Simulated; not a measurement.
```
TiRe in the Bh ordering: lattice stability ahead of a resistivity run
1.0
     2.72597    0.00000    0.00000
    -1.36298    2.36076    0.00000
     0.00000    0.00000    4.71409
Re Ti
1 1
Direct
  0.33333 0.66667 0.25000
  0.66667 0.33333 0.75000
# method: DFT PBEsol, scalar-relativistic, plane waves, PAW
# program: unnamed code
# settings of one run: cutoff 420 eV, 9×9×6 k-mesh, Methfessel-Paxton occupations, smearing width 0.2 eV, 3×3×2 q-mesh
# cost: 7 runs, 2.2 min in all on 4 threads of Intel Xeon Platinum 8375C at 2.90GHz (Ice Lake), shared host (the runs of this entry)
# notes: The structure was built from a prototype and need not be the compound’s stable phase. The program’s warnings: vibrations at or below zero. No spin–orbit coupling, which matters for Re. The structure is a hand-built model. The structure was built by hand as an ordered model, and its stability against other phases was not tested.
# phonon run of the rows without a label of their own: PBEsol, q 3×3×2, k 9×9×6
# softest mode on the q mesh: -125 cm⁻¹ at q = (0, 0, 0.5)
# highest frequency, solved or plainly interpolated: 298 cm⁻¹
```

```
Zr2Ta in the C11b ordering: lattice stability ahead of a resistivity run
1.0
     3.45398    0.00000    0.00000
     0.00000    3.45398    0.00000
     1.72699    1.72699    5.34560
Ta Zr
1 2
Direct
  0.00000 0.00000 0.00000
  0.65566 0.65566 0.68867
  0.34434 0.34434 0.31133
# method: DFT PBE, scalar-relativistic, plane waves, PAW
# program: unnamed code
# settings of one run: cutoff 420 eV, 6×6×6 k-mesh, Methfessel-Paxton occupations, smearing width 0.2 eV, 2×2×2 q-mesh
# cost: 7 runs, 2 min in all on 4 threads of Intel Xeon Platinum 8375C at 2.90GHz (Ice Lake), shared host (the runs of this entry)
# notes: The structure was built from a prototype and need not be the compound’s stable phase. The program’s warnings: vibrations at or below zero. No spin–orbit coupling, which matters for Ta. The structure is a hand-built model. The structure was built by hand as an ordered model, and its stability against other phases was not tested.
# phonon run of the rows without a label of their own: PBE, q 2×2×2, k 6×6×6
# softest mode on the q mesh: -61.8 cm⁻¹ at q = (0.5, 0.5, 0)
# highest frequency, solved or plainly interpolated: 162 cm⁻¹
```

[Logs are printed without paths, hosts, clocks, repeated set-up lines and the standing remarks that a program may print on its own settings, such as how far it seeks lower states.]

[Hosts, paths, dates, database ids (printed as entryN), source tags and the programs' standing remarks are cut or masked in the printed files.]
